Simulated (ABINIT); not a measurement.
# AlN (P6_3mc): Bethe-Salpeter spectra with ABINIT

Wanted: excitons and ε₂ of AlN (P6_3mc), with cost.

Method: PBE and many-body steps on it, plane waves, in ABINIT 10.8.3.

The database entry behind the starting cell differs from later determinations by our own check (inner coordinate u about 0.002 short), so it need not match the best structure at ambient conditions.

### 1. Starting point

Symmetry: P6_3mc, No. 186, hexagonal system. The conventional cell has a = 3.113 Å, b = 3.113 Å, c = 4.981 Å, α = 90.00°, β = 90.00°, γ = 120.00°. Nearest to Al lie 4 N at 1.89 Å. Nearest to N lie 4 Al at 1.89 Å. Farther neighbours and most contacts between anions are not listed.

Structure file:

```cif
data_structure
_symmetry_space_group_name_H-M 'P6_3mc'
_symmetry_Int_Tables_number 186
_cell_length_a 3.1130
_cell_length_b 3.1130
_cell_length_c 4.9810
_cell_angle_alpha 90.000
_cell_angle_beta 90.000
_cell_angle_gamma 120.000
_cell_volume 41.80
loop_
_atom_site_label
_atom_site_type_symbol
_atom_site_symmetry_multiplicity
_atom_site_Wyckoff_symbol
_atom_site_fract_x
_atom_site_fract_y
_atom_site_fract_z
_atom_site_occupancy
Al1 Al 2 b 0.33333 0.66667 0.00000 1
N1 N 2 b 0.33333 0.66667 0.38000 1
```

The cell and positions come from the Crystallography Open Database and are kept as given unless a step says otherwise.

### 2. Empty states on the mesh, 6×6×4 mesh, 110 bands

This step: ABINIT 10.8.3; DFT, PBE, plane waves, norm-conserving pseudopotentials.

The sums over transitions need many empty states on a uniform mesh; this step solves for them.

The input, run.abi:

```
acell 3*1.0 Angstrom
rprim 
  3.113000000011 -0.000000000003 0.000000000000
  -1.556500000003 2.695937081992 0.000000000000
  0.000000000000 0.000000000000 4.981000000000
ntypat 2
znucl 13 7
natom 4
typat 1 1 2 2
xred 
  0.333333333333 0.666666666667 0.000000000000
  0.666666666667 0.333333333333 0.500000000000
  0.333333333333 0.666666666667 0.380000000000
  0.666666666667 0.333333333333 0.880000000000
pp_dirpath "pseudos"
pseudos "Al.upf, N.upf"
ecut 36
ngkpt 6 6 4
nshiftk 1
shiftk 0 0 0
kptopt 1
chksymbreak 0
irdden 1
istwfk *1
nband 110
prtvol 0
optdriver 6
gwr_task "HDIAGO"
paral_kgb 0
occopt 1
indata_prefix "in"
outdata_prefix "out"
tmpdata_prefix "tmp"
```

Command:

```
$ OMP_NUM_THREADS=1 mpirun -n 8 abinit run.abi > log
```

Numbers of over 12 decimals in the logs are rounded to 6 here.

The program printed:

```text
.Version 10.8.3 of ABINIT. v10.8.2 released Aug 2026.

 Symmetries : space group P6_3 m c (#186); Bravais hP (primitive hexag.)
[... echo of the input left out ...]
== DATASET  1 ==================================================================
-   mpi_nproc: 8, omp_nthreads: 1 (-1 if OMP is not activated)

--- !DatasetInfo
iteration_state: {dtset: 1, }
dimensions: {natom: 4, nkpt: 21, mband: 110, nsppol: 1, nspinor: 1, nspden: 1, mpw: 2934, }
cutoff_energies: {ecut:  36.0, pawecutdg:  -1.0, }
[...]
Direct band gap semiconductor
 Fundamental gap:     4.220 (eV)
   VBM:     5.314 (eV) at k: [ 0.0000E+00,  0.0000E+00,  0.0000E+00]
   CBM:     9.535 (eV) at k: [ 0.0000E+00,  0.0000E+00,  0.0000E+00]
 Direct gap:         4.220 (eV) at k: [ 0.0000E+00,  0.0000E+00,  0.0000E+00]

== END DATASET(S) ==============================================================
================================================================================

 -outvars: echo values of variables after computation  --------
           etotal      0.0000000000E+00
            nband         110
             nkpt          21
          spgroup         186
 [... the other variables as echoed above ...]

 Calculation completed.
```

Run time: 54 s. Hardware: 8 MPI ranks of Arm Neoverse V1, shared host; peak memory 4.1 GiB.

Numbers from this step:

| Quantity | Value |
| --- | --- |
| gap | 4.220 eV |
| k of the valence top | 0, 0, 0 |
| k of the conduction bottom | 0, 0, 0 |
| least direct gap | 4.220 eV |
| k points computed | 21 |
| lowest point of the top converged band, above the valence top | 84.0306 eV |

On this mesh the gap is 4.220 eV.

The density comes from a self-consistent run that is not shown.

### 3. Screening, 6×6×4 mesh, 102 bands, screening to 163.3 eV

The RPA dielectric matrix is built and inverted for each q.

This step: RPA screening on PBE, plane waves, norm-conserving pseudopotentials.

run.abi, as its differences from that of step 2:

```diff
@@ -22,10 +22,11 @@
 chksymbreak 0
-irdden 1
 istwfk *1
-nband 110
-prtvol 0
-optdriver 6
-gwr_task "HDIAGO"
-paral_kgb 0
 occopt 1
+irdwfk 1
+optdriver 3
+nband 102
+ecuteps 6
+inclvkb 2
+awtr 1
+symchi 1
 indata_prefix "in"
```

The program printed:

```text
.Version 10.8.3 of ABINIT. v10.8.2 released Aug 2026.

 Symmetries : space group P6_3 m c (#186); Bravais hP (primitive hexag.)
[... echo of the input left out ...]
== DATASET  1 ==================================================================
-   mpi_nproc: 8, omp_nthreads: 1 (-1 if OMP is not activated)

--- !DatasetInfo
iteration_state: {dtset: 1, }
dimensions: {natom: 4, nkpt: 21, mband: 102, nsppol: 1, nspinor: 1, nspden: 1, mpw: 2934, }
cutoff_energies: {ecut:  36.0, pawecutdg:  -1.0, }
[...]
--------------------------------------------------------------------------------
[... chi0 elements left out ...]
 For q-point:  0.000010 0.000020 0.000030
  dielectric constant =   4.2153
  dielectric constant without local fields =   4.6411

  Average fulfillment of the sum rule on Im[epsilon] for q-point    1 :     80.33  [%]
[... wings left out ...]
  q-point number  2        q = ( 0.166667, 0.000000, 0.000000) [r.l.u.]
--------------------------------------------------------------------------------
[... chi0 elements left out ...]
  Average fulfillment of the sum rule on Im[epsilon] for q-point    2 :     89.01  [%]

 [... 19 further q-points ...]
```

It took 48 s on 8 MPI ranks; peak memory 1.6 GiB.

This step gave:

| Property | Result |
| --- | --- |
| ε∞ with local fields, on this mesh, along the program's q direction | 4.215 |
| the same without local fields | 4.641 |
| plasma frequency | 22.97 eV |
| plane waves in the screening matrix | 197 |

Local fields lower ε∞ by 9 %.

### 4. Self-energy, 6×6×4 mesh, 102 bands, screening to 163.3 eV

The self-energy is evaluated for the states that the input lists, and the levels follow from it, in one-shot runs by the linearised quasiparticle equation.

This step: G0W0 on PBE, plane waves, norm-conserving pseudopotentials.

run.abi, as its differences from that of step 3:

```diff
@@ -25,8 +25,15 @@
 irdwfk 1
-optdriver 3
+optdriver 4
 nband 102
+gwcalctyp 0
+ecutsigx 36
+symsigma 1
+nkptgw 1
+kptgw 
+  0.0000000000 0.0000000000 0.0000000000
+bdgw 
+  6 10
 ecuteps 6
-inclvkb 2
-awtr 1
-symchi 1
+irdscr 1
+ppmodel 1
 indata_prefix "in"
```

The program printed:

```text
.Version 10.8.3 of ABINIT. v10.8.2 released Aug 2026.

 Symmetries : space group P6_3 m c (#186); Bravais hP (primitive hexag.)
[... echo of the input left out ...]
== DATASET  1 ==================================================================
-   mpi_nproc: 8, omp_nthreads: 1 (-1 if OMP is not activated)

--- !DatasetInfo
iteration_state: {dtset: 1, }
dimensions: {natom: 4, nkpt: 21, mband: 102, nsppol: 1, nspinor: 1, nspden: 1, mpw: 2934, }
cutoff_energies: {ecut:  36.0, pawecutdg:  -1.0, }
[...]
8   5.314 -17.078 -21.024   3.156   0.789  -0.267 -17.701  -0.623   4.691
        9   9.535 -12.527  -8.048  -3.614   0.819  -0.221 -11.819   0.708  10.243
       10  11.990 -10.836  -5.799  -4.162   0.828  -0.208 -10.112   0.724  12.714

== END DATASET(S) ==============================================================
================================================================================

 -outvars: echo values of variables after computation  --------
           etotal      0.0000000000E+00
            nband         102
             nkpt          21
          spgroup         186
 [... the other variables as echoed above ...]

 Calculation completed.
```

The job ended after 5.1 s (8 MPI ranks; peak memory 1.2 GiB).

This step gave:

```yaml
g0w0_gap_on_the_points_computed: 5.552 eV
starting_gap_on_the_mesh: 4.220 eV
k_of_the_valence_top: 0, 0, 0
k_of_the_conduction_bottom: 0, 0, 0
least_direct_g0w0_gap_on_the_computed_points: 5.552 eV
```

The gap on the mesh goes from 4.22 eV to 5.55 eV, a correction of +1.33 eV.

The gap opens by 1.332 eV; the next steps shift the empty bands rigidly by 1.332 eV.

### 5. Dielectric constant by perturbation theory

ε∞ sets how strongly the crystal screens. Perturbation theory gives it with local fields and without a sum over empty bands.

This step: DFT, PBE, linear response to an electric field, plane waves, norm-conserving pseudopotentials.

run.abi, as its differences from that of step 4:

```diff
@@ -17,23 +17,31 @@
 ecut 36
-ngkpt 6 6 4
+ngkpt 9 9 6
 nshiftk 1
-shiftk 0 0 0
-kptopt 1
+shiftk 0 0 0.5
 chksymbreak 0
+ndtset 3
+nband 8
+occopt 1
 istwfk *1
-occopt 1
-irdwfk 1
-optdriver 4
-nband 102
-gwcalctyp 0
-ecutsigx 36
-symsigma 1
-nkptgw 1
-kptgw 
-  0.0000000000 0.0000000000 0.0000000000
-bdgw 
-  6 10
-ecuteps 6
-irdscr 1
-ppmodel 1
+nstep 60
+tolwfr1 1e-18
+iscf2 -3
+rfelfd2 2
+kptopt2 2
+getwfk2 1
+tolwfr2 1e-18
+rfelfd3 3
+kptopt3 2
+getwfk3 1
+getddk3 2
+tolvrs3 1e-08
+rfdir 1 1 1
+nqpt2 1
+nqpt3 1
+qpt 0 0 0
+prtwf3 0
+prtden 0
+optforces1 0
+optstress1 0
+kptopt1 1
 indata_prefix "in"
```

The program printed:

```text
.Version 10.8.3 of ABINIT. v10.8.2 released Aug 2026.

 DATASET    1 : space group P6_3 m c (#186); Bravais hP (primitive hexag.)
[... echo of the input left out ...]
== DATASET  1 ==================================================================
-   mpi_nproc: 8, omp_nthreads: 1 (-1 if OMP is not activated)

--- !DatasetInfo
iteration_state: {dtset: 1, }
dimensions: {natom: 4, nkpt: 36, mband: 8, nsppol: 1, nspinor: 1, nspden: 1, mpw: 2937, }
cutoff_energies: {ecut:  36.0, pawecutdg:  -1.0, }
[...]
(from electric field response)
   if specified in the inputs, charge neutrality has been imposed
     j1       j2             matrix element
  dir pert dir pert     real part    imaginary part

[...]
2    4   3    6         0.0000000000         0.0000000000
   3    4   3    6        -2.6587547287         0.0000000000

== END DATASET(S) ==============================================================
================================================================================

 -outvars: echo values of variables after computation  --------
          spgroup         186
 [... the other variables as echoed above ...]

 Calculation completed.
```

It took 1.7 min on 8 MPI ranks; peak memory 0.88 GiB.

The field response gives a mean ε∞ of 4.47, which the model screening below takes as its input.

### 6. Excitons

Optical absorption needs the electron-hole interaction, solved here in a basis of vertical transitions on the mesh.

This step: Bethe-Salpeter equation on PBE with a scissors shift, plane waves, norm-conserving pseudopotentials.

The input, run.abi:

```
acell 3*1.0 Angstrom
rprim 
  3.113000000011 -0.000000000003 0.000000000000
  -1.556500000003 2.695937081992 0.000000000000
  0.000000000000 0.000000000000 4.981000000000
ntypat 2
znucl 13 7
natom 4
typat 1 1 2 2
xred 
  0.333333333333 0.666666666667 0.000000000000
  0.666666666667 0.333333333333 0.500000000000
  0.333333333333 0.666666666667 0.380000000000
  0.666666666667 0.333333333333 0.880000000000
pp_dirpath "pseudos"
pseudos "Al.upf, N.upf"
ecut 36
ngkpt 6 6 4
nshiftk 1
shiftk 0 0 0
kptopt 1
chksymbreak 0
istwfk *1
occopt 1
irdwfk 1
optdriver 99
bs_calctype 1
mbpt_sciss 1.332 eV
bs_loband 4
nband 10
bs_exchange_term 1
bs_coulomb_term 11
bs_coupling 0
bs_algorithm 1
bs_freq_mesh 0 9 0.05 eV
zcut 0.1 eV
ecuteps 3
ecutwfn 18
inclvkb 2
irdscr 1
indata_prefix "in"
outdata_prefix "out"
tmpdata_prefix "tmp"
```

The program printed:

```text
.Version 10.8.3 of ABINIT. v10.8.2 released Aug 2026.

 Symmetries : space group P6_3 m c (#186); Bravais hP (primitive hexag.)
[... echo of the input left out ...]
== DATASET  1 ==================================================================
-   mpi_nproc: 8, omp_nthreads: 1 (-1 if OMP is not activated)

--- !DatasetInfo
iteration_state: {dtset: 1, }
dimensions: {natom: 4, nkpt: 21, mband: 10, nsppol: 1, nspinor: 1, nspden: 1, mpw: 1061, }
cutoff_energies: {ecut:  18.0, pawecutdg:  -1.0, }
electrons: {nelect:   1.60000000E+01, charge:   0.00000000E+00, occopt:   1.00000000E+00, tsmear:   1.00000000E-02, }

 Exciton: Calculation of dielectric properties by solving the Bethe-Salpeter equation
 in frequency domain and reciprocal space on a transitions basis set.
 Based on a program developed by L. Reining, V. Olevano, F. Sottile,
 S. Albrecht, and G. Onida. Incorporated in ABINIT by M. Giantomassi.

.Using double precision arithmetic ; gwpc =  8

[... cell and pseudopotentials left out ...]
--------------------------------------------------------------------------------

 ==== K-mesh for the wavefunctions ====
 Number of points in the irreducible wedge :    21
[... list of points left out ...]
 Together with 12 symmetry operations and time-reversal symmetry
 yields   144 points in the full Brillouin Zone.

 ==== Q-mesh for the screening function ====
 Number of points in the irreducible wedge :    21
[... list of points left out ...]
 Together with 12 symmetry operations and time-reversal symmetry
 yields   144 points in the full Brillouin Zone.

 vcoul_init : cutoff-mode = AUXILIARY_FUNCTION
 q-points for optical limit:   1
     1)      0.000010    0.000020    0.000030
 setmesh: FFT mesh size selected  =    18x   18x   30
          total number of points  =         9720

 ==== Fundamental parameters for the solution of the Bethe-Salpeter equation: ====
 Algorithm: Direct diagonalization.
 Dimension of the v, W matrices,  npweps  = 67
 Cutoff for the wavefunctions,    npwwfn  = 1061
 Number of k-points in the IBZ,   nkibz   = 21
 Highest empty band included,     nband   = 10
 === Spin UP ===
 Number of resonant transitions          1440
 Lowest occupied state                   4
 Highest occupied state                  8
 Lowest unoccupied state                 9
 Highest unoccupied state                10
 Minimum frequency [eV]           Emin    =   0.00
 Maximum frequency [eV]           Emax    =   9.00
 Frequency step [eV]              dE      =   0.05
 Lorentzian broadening [eV]       eta     =   0.10
 RPA L0 with KS energies and KS wavefunctions
 Scissors operator energy [eV] =          1.33
 Local fields effects (v term) included
 Excitonic effects (W term) included
 Full W_GG' included
 W is read from an external SCR file
 Resonant-only calculation (Hermitian case)

 Calculating epsilon_Macro(q-->0,w), along the following directions:
 q = (  0.810828  0.000000  0.000000) [r.l.u.]
 q = (  0.000000  0.810828  0.000000) [r.l.u.]
 q = (  0.000000  0.000000  1.498082) [r.l.u.]
 q = (  0.936264 -0.468132  0.000000) [r.l.u.]
 q = ( -0.000000  0.810828  0.000000) [r.l.u.]
 q = (  0.000000  0.000000  1.498082) [r.l.u.]
 Number of electrons calculated from density =   15.9910; Expected =   16.0000
 average of density, n =  0.056686
 r_s =    1.6149
 omega_plasma =   22.9664 [eV]

. Writing resonant excitonic Hamiltonian on file out_BSR; file size=   0.02 [Gb].
 Direct diagonalization of the resonant excitonic Hamiltonian, Matrix size= 1440
. Using LAPACK sequential version.
 Excitonic eigenvalues in eV up to n=   32
   5.01142   5.18358   5.18392   5.83082   5.83145   6.19403   6.19596   6.26072
   6.26080   6.28176   6.42831   6.42925   6.50331   6.50573   6.51906   6.51914
   6.51994   6.53131   6.53457   6.54693   6.58868   6.68499   6.68653   6.71983
   6.71993   6.75653   6.75911   6.79131   6.80880   6.80908   6.81060   6.97320

 First excitonic eigenvalue=    5.01 [eV]
 Last  excitonic eigenvalue=   13.47 [eV]

 GW  direct gap       5.55  0.00 [eV]
 EXC direct gap       5.01  0.00 [eV]
 EXC binding energy   0.54  0.00 [eV]

 Excitonic eigenvalues up to the GW energy gap [eV]
  1 (  5.01  0.00)
  2 (  5.18  0.00)
  3 (  5.18  0.00)

 Macroscopic dielectric function:
 omega [eV] <KS_RPA_nlf>  <GW_RPA_nlf>  <BSE>
   0.0000   3.1159   0.0000   2.7877   0.0000   3.0941   0.0000
   0.0500   3.1160   0.0004   2.7878   0.0002   3.0942   0.0004
   0.1000   3.1163   0.0008   2.7880   0.0005   3.0945   0.0008
   0.1500   3.1168   0.0013   2.7883   0.0007   3.0950   0.0012
   0.2000   3.1176   0.0017   2.7887   0.0010   3.0957   0.0016
   0.2500   3.1185   0.0021   2.7892   0.0012   3.0966   0.0020
   0.3000   3.1197   0.0025   2.7899   0.0015   3.0977   0.0024
   0.3500   3.1210   0.0030   2.7907   0.0017   3.0990   0.0028
   0.4000   3.1226   0.0034   2.7916   0.0020   3.1006   0.0033
   0.4500   3.1244   0.0038   2.7927   0.0022   3.1023   0.0037

 Writing KS-RPA macroscopic dielectric function without local fields to file: out_RPA_NLF_MDF
 Writing GW-RPA macroscopic dielectric function without local fields to file: out_GW_NLF_MDF
 Writing EXC Macroscopic dielectric function to file: out_EXC_MDF

== END DATASET(S) ==============================================================
================================================================================

 -outvars: echo values of variables after computation  --------
           etotal      0.0000000000E+00
            nband          10
             nkpt          21
          spgroup         186
 [... the other variables as echoed above ...]

 Calculation completed.
```

Wall time 33 s (8 MPI ranks); peak memory 0.71 GiB; 4.3 min of CPU time.

Numbers from this step:

```yaml
direct_gap_of_the_transition_levels: 5.552 eV
transitions_in_the_window: 1440
first_strong_exciton_over_a_fiftieth_of_the_strongest_listed: 5.011 eV
lowest_state: 5.011 eV
binding_of_the_lowest_state_below_the_direct_gap: 0.5406 eV
coulomb_term_of_one_mesh_cell: 0.5333 eV
```

The binding is 1.0 times the screened Coulomb term of one mesh cell (0.53 eV), so it is not shown settled.

The lowest state lies at 5.011 eV, 0.541 eV under the direct gap.

Lines within 3 meV are set at the lowest of them, and the highest group, which the list may cut short, is left out. Lines of the exciton spectrum (strongest = 100):

| position (eV) | lines merged | oscillator strength, relative |
| --- | --- | --- |
| 5.011 | 1 | 21 |
| 5.184 | 2 | 46 |
| 5.831 | 2 | 0.0 |
| 6.194 | 2 | 100 |
| 6.261 | 2 | 0.0 |
| 6.282 | 1 | 85 |
| 6.428 | 2 | 0.2 |
| 6.503 | 2 | 53 |

The ε₂ has structure finer than the step of the table below, so its rows give means over 0.2 eV, whole bins alone (the curve runs from 0 to 9 eV). Peaks (eV: height): BSE 5.20: 2.71, 6.25: 8.65, 7.00: 13.9, 7.90: 9.13; no electron-hole interaction 7.75: 8.19, 8.10: 6.43, 8.55: 12.0; Kohn-Sham, no shift 6.45: 8.31, 6.75: 6.49, 7.25: 12.0, 8.85: 5.81.

Mean over the three Cartesian directions of q; broadening 0.1 eV; transition window only. Limits: finite bands, cutoff and mesh; exciton not shown settled in the k mesh. ε₂ against photon energy; means over each step:

| photon energy (eV) | BSE | no electron-hole interaction | Kohn-Sham, no shift |
| --- | --- | --- | --- |
| 0.2 | 0.00162 | 9.8e-4 | 0.00168 |
| 0.4 | 0.00327 | 0.00197 | 0.00339 |
| 0.6 | 0.00494 | 0.00298 | 0.00515 |
| 0.8 | 0.00667 | 0.00401 | 0.00693 |
| 1.0 | 0.00848 | 0.00507 | 0.00881 |
| 1.2 | 0.0104 | 0.00616 | 0.0108 |
| 1.4 | 0.0124 | 0.00732 | 0.0129 |
| 1.6 | 0.0146 | 0.00850 | 0.0153 |
| 1.8 | 0.0169 | 0.00982 | 0.0178 |
| 2.0 | 0.0195 | 0.0112 | 0.0206 |
| 2.2 | 0.0224 | 0.0127 | 0.0238 |
| 2.4 | 0.0256 | 0.0142 | 0.0274 |
| 2.6 | 0.0293 | 0.0160 | 0.0317 |
| 2.8 | 0.0336 | 0.0179 | 0.0368 |
| 3.0 | 0.0385 | 0.0200 | 0.0431 |
| 3.2 | 0.0445 | 0.0224 | 0.0513 |
| 3.4 | 0.0517 | 0.0251 | 0.0626 |
| 3.6 | 0.0608 | 0.0282 | 0.0805 |
| 3.8 | 0.0725 | 0.0319 | 0.116 |
| 4.0 | 0.0886 | 0.0362 | 0.230 |
| 4.2 | 0.112 | 0.0415 | 0.687 |
| 4.4 | 0.152 | 0.0482 | 0.970 |
| 4.6 | 0.234 | 0.0571 | 0.389 |
| 4.8 | 0.511 | 0.0701 | 0.249 |
| 5.0 | 1.61 | 0.0918 | 0.290 |
| 5.2 | 2.27 | 0.140 | 0.497 |
| 5.4 | 0.833 | 0.343 | 1.41 |
| 5.6 | 0.592 | 0.854 | 2.21 |
| 5.8 | 0.850 | 0.816 | 2.37 |
| 6.0 | 2.23 | 0.301 | 2.22 |
| 6.2 | 7.33 | 0.253 | 3.33 |
| 6.4 | 5.43 | 0.333 | 7.28 |
| 6.6 | 4.15 | 0.693 | 5.41 |
| 6.8 | 6.09 | 1.70 | 5.62 |
| 7.0 | 11.7 | 2.54 | 5.92 |
| 7.2 | 6.50 | 2.12 | 10.9 |
| 7.4 | 6.21 | 2.31 | 9.38 |
| 7.6 | 7.45 | 4.69 | 8.42 |
| 7.8 | 8.36 | 7.15 | 7.35 |
| 8.0 | 8.03 | 5.52 | 6.73 |
| 8.2 | 5.77 | 5.13 | 5.88 |
| 8.4 | 4.61 | 7.57 | 4.59 |
| 8.6 | 4.23 | 11.1 | 3.71 |
| 8.8 | 3.70 | 8.78 | 4.65 |

(Continued in part 2 of 4.)

[Paths, hosts, dates, memory and timing lines, banners, echoed tables and standing remarks are left out of the program output.]

[Logs are printed without paths, hosts, clocks, repeated set-up lines and the standing remarks that a program may print on its own settings, such as how far it seeks lower states.]

[Runs of the session that timed out or met a known fault of the program may be left out.]

[Hosts, paths, dates, database ids (printed as entryN), source tags and the programs' standing remarks are cut or masked in the printed files.]

[G0W0 gaps are taken among the corrected bands and points alone; a level outside them can change the order at an edge.]

[Where the unnamed code stands beside ABINIT at settings called matched, ABINIT's density can come from a denser mesh and the files from another edition; pairs whose starting gaps differed by over 0.03 eV were left out, so agreement reads better than it is.]
